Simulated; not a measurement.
# One crystal, many levels of theory: GeH (chair-type functionalised monolayer), part 2 of 2

Wanted: a ladder of band gaps for GeH (chair-type functionalised monolayer), cheapest first.

Density functionals, hybrids and G0W0, plane waves, PAW. Known limits of the many-body steps: not at the basis limit; coarse mesh for a sheet; no spin-orbit coupling.

So far. Step 5 (HSE06 on the 6×6×1 mesh): The gap stands +0.93 eV against LDA. Step 6 (PBE0 on the 6×6×1 mesh): The gap stands +1.55 eV against LDA.

In doubt: masses and optical values from hybrid runs of this build are listed as unsure (step 8), which bears on the screening that GW takes from such a start.

## Step 7: G0W0@LDA, 6×6×1 mesh, 1098 empty bands, screening to 110 eV, PAW set soft_1 files

G0W0 replaces the xc potential by the self-energy, built once from these orbitals. Only a window of levels is corrected, while the sums run over the empty bands that the input names. This step takes PAW set soft_1 files.

This step: G0W0 on LDA, plane waves, PAW; PAW set soft_1.

File input.yaml:

```yaml
crystal:
  lattice:
    - [3.9656224036, 0.0, 0.0]
    - [-1.9828112018, 3.4343297434, 0.0]
    - [0.0, 0.0, 30.8]
  atoms:
    - { symbol: Ge, position: [0.3333333333, 0.6666666667, 0.5118603261] }
    - { symbol: Ge, position: [0.6666666667, 0.3333333333, 0.4881396739] }
    - { symbol: H, position: [0.3333333333, 0.6666666667, 0.5618823602] }
    - { symbol: H, position: [0.6666666667, 0.3333333333, 0.4381176398] }
  periodic: [true, true, false]
kpoints:
  mp_grid: { grid: [6, 6, 1] }
hamiltonian:
  xc: lda
  pseudopotentials: { kind: paw, paw: { folder: soft_1 }, xc_functional: pbe }
scf:
  occupations: { method: fixed }
  convergence: { dr2_threshold: 1.0e-10 }
gw:
  n_empty_bands: 1098
  ecut_chi: 110.0
  qp_bands: [v2, c2]
  qp_kpoints: band_edges
  screening: { model: contour_deformation }
```

Started as:

```console
$ dft run input.yaml --threads 2 --pin off --max-ram 73728MiB --backend cuda --events-out ev --progress --plain --runs-dir out --devices 1 --max-vram 13GiB
```

Numbers of over 12 decimals in the logs are rounded to 6 here.

The log of the run:

```text
GPUs: using 1 of 1 available (devices: 1).
[...]
GPU FFT provider: cuFFT
GPU libraries: cuBLAS 13.8.2, cuFFT 12.4.0, cuSOLVER 12.3.4
Crystal: 4 atoms, lattice volume = 419.473 Å³
Basis set: ecut = 420 eV, 8275 PW (Γ)
Bands: 19, of which v1, the nominal top of the filled ones, is band 15 counted from 1 (14 counted from 0)
Symmetry: 12 space group operations
[...]
k-points: 7 of 36
[...]
3    17     -1.3654    -4.6325    -3.5210    -8.6741  0.7223    -0.8231    -0.8449  root
     4    14     -7.5817   -16.1074     2.4722   -12.6644  0.6778    -8.6768    -8.5525  root ?
     4    15     -6.6736   -14.9029     1.2486   -13.1053  0.6871    -7.2499    -7.2225  root
     4    16     -1.2436    -5.5311    -3.4819    -9.5489  0.7241    -0.6823    -0.7076  root
     4    17     -1.0681    -8.5797    -4.1981   -13.4188  0.6915    -0.3855    -0.4272  root
[key lines of the parts left out:]
SCF converged after 9 iterations
Free energy (F): -8462.045873 eV
Fermi energy:    -4.967574 eV
```

Elapsed: 38 s, on 1 × NVIDIA H100 80GB HBM3 (shared by 6 runs) with 2 threads of AMD EPYC 7R13 (Zen 3), shared host; peak memory 3.7 GiB; 54 s of CPU time.

This step gave:

```
bands summed                                 : 1113
plane waves in the screening matrix          : 1115
G0W0 gap on the mesh                         : 2.391 eV
k of the valence top                         : 0, 0, 0
k of the conduction bottom                   : 0, 0, 0
starting gap on the mesh                     : 1.245 eV
least direct G0W0 gap on the computed points : 2.391 eV
```

The gap on the mesh goes from 1.25 eV to 2.39 eV, a correction of +1.15 eV. Between the two edge states, bare exchange in place of the xc potential would open the gap by 5.26 eV, and correlation takes back 4.12 eV.

## Step 8: G0W0@HSE06, 6×6×1 mesh, 510 empty bands, screening to 66 eV, PAW set soft_1 files

One-shot GW remembers its start. Another functional's orbitals and levels show by how much. Bands and cutoff are not those of the step before, so part of the change comes from them.

This step: G0W0 on HSE06, plane waves, PAW; PAW set soft_1.

input.yaml, the sections that differ from step 7:

```yaml
hamiltonian:
  xc: hse06
  pseudopotentials: { kind: paw, paw: { folder: soft_1 } }
scf:
  occupations: { method: fixed }
gw:
  n_empty_bands: 510
  ecut_chi: 66.0
  qp_bands: [v2, c2]
  qp_kpoints: band_edges
  screening: { model: contour_deformation }
# crystal, kpoints: as in step 7
```

The log of the run:

```text
GPUs: using 1 of 1 available (devices: 1).
[...]
GPU FFT provider: cuFFT
GPU libraries: cuBLAS 13.8.2, cuFFT 12.4.0, cuSOLVER 12.3.4
Crystal: 4 atoms, lattice volume = 419.473 Å³
Basis set: ecut = 420 eV, 8275 PW (Γ)
Bands: 19, of which v1, the nominal top of the filled ones, is band 15 counted from 1 (14 counted from 0)
Symmetry: 12 space group operations
[...]
k-points: 7 of 36
[...]
1    16     -1.8555    -8.2666    -3.0868   -11.9104  0.7803    -1.2893    -1.2985  root
     1    17     -0.5396    -2.6474    -2.0580    -5.1128  0.8382    -0.1280    -0.1321  root
[...]
3    14     -8.4906   -16.2747     2.1673   -13.4381  0.7488    -9.1754    -9.1600  root
     3    15     -6.9899   -15.3645     1.2773   -13.6518  0.7594    -7.4310    -7.4254  root
     3    16     -2.4856    -7.7932    -3.0474   -11.3356  0.7822    -1.9836    -1.9906  root
     3    17     -0.7467    -4.3287    -2.9741    -7.7167  0.7966    -0.3279    -0.3329  root
[key lines of the parts left out:]
Free energy (F): -8623.143302 eV
Fermi energy:    -5.217349 eV
```

It took 62 s on 1 × NVIDIA H100 80GB HBM3 (shared by 6 runs) with 2 threads; peak memory 2.4 GiB; 68 s of CPU time.

Numbers from this step:

- bands summed: 525
- plane waves in the screening matrix: 539
- G0W0 gap on the mesh: 3.246 eV
- k of the valence top: 0, 0, 0
- k of the conduction bottom: 0, 0, 0
- starting gap on the mesh: 2.171 eV
- least direct G0W0 gap on the computed points: 3.246 eV

Against the run with 6×6×1 mesh, 1098 empty bands, screening to 110 eV, PAW set soft_1 files on LDA, the gap moves by +0.86 eV, while the start moved by +0.93 eV.

## Step 9: All levels together

Times are wall times on 1 × NVIDIA H100 80GB HBM3 (shared by 6 runs) with 2 threads of AMD EPYC 7R13 (Zen 3), shared host, good to a factor of about two. G0W0 rows are gaps on the mesh, lowered by the amount that the mesh misses the start's edges, a rough step that assumes the same correction there, and left as they are where G0W0 moved an edge. Each GW time includes its own self-consistent start, and the row with a band path holds that path's cost.

| level | mesh | empty bands, cutoff | gap (eV) | least direct gap (eV) | time |
| --- | --- | --- | --- | --- | --- |
| LDA | 6×6×1 | - | 1.25 | 1.25 | 6.8 s |
| LDA+SOC | 6×6×1 | - | 1.15 | 1.15 | 7.5 s |
| r2SCAN | 6×6×1 | - | 1.73 | 1.73 | 6 s |
| HSE06 | 6×6×1 | - | 2.17 | 2.17 | 21 s |
| PBE0 | 6×6×1 | - | 2.80 | 2.80 | 11 s |
| G0W0@LDA | 6×6×1 | 1098, 110 eV | 2.39 | - | 38 s |
| G0W0@HSE06 | 6×6×1 | 510, 66 eV | 3.25 | - | 62 s |

## Step 10: Summary of results

```yaml
lda: 1.25 eV
lda_soc: 1.15 eV
r2scan: 1.73 eV
hse06: 2.17 eV
pbe0: 2.80 eV
g0w0_lda: 2.39 eV (1113 bands)
g0w0_hse06: 3.25 eV (525 bands)
how_g0w0_is_read: gap on the mesh, lowered by the amount that the mesh misses the start's edges, a rough step that assumes the same correction there
known_limits: not at the basis limit; coarse mesh for a sheet; no spin-orbit coupling
```

What this shows: The lowest rung within 0.25 eV of G0W0@LDA is HSE06 (2.17 eV), though that yardstick moves with the start of G0W0. Of the functionals, HSE06 lies nearest G0W0@LDA (−0.22 eV). The G0W0 values span 0.86 eV over their starting points, which themselves span 0.93 eV; the highest and lowest are at different counts of bands, so the spread is not like for like. PBE0 lies 0.63 eV above HSE06, from the long-range exchange that HSE06 screens away. Spin-orbit coupling changes the LDA gap by −0.10 eV; only rows marked SOC hold it. The G0W0 rows differ in bands and cutoff, so their differences hold a basis part of either sign. Bands and cutoff are finite, so the gap is not at the basis limit. The miss can reach some tenths of an eV and take either sign; the mesh is an error of its own. The mesh in the plane is coarse for a sheet; gap and any exciton binding can still move on denser ones.

[Paths, hosts, dates, memory and timing lines, banners, echoed tables and standing remarks are left out of the program output.]

[Logs are printed without paths, hosts, clocks, repeated set-up lines and the standing remarks that a program may print on its own settings, such as how far it seeks lower states.]

[Runs of the session that timed out or met a known fault of the program may be left out.]

[Cells called generated may have been cut or substituted from an entry of the Crystallography Open Database or the Materials Project.]

[Hosts, paths, dates, database ids (printed as entryN), source tags and the programs' standing remarks are cut or masked in the printed files.]
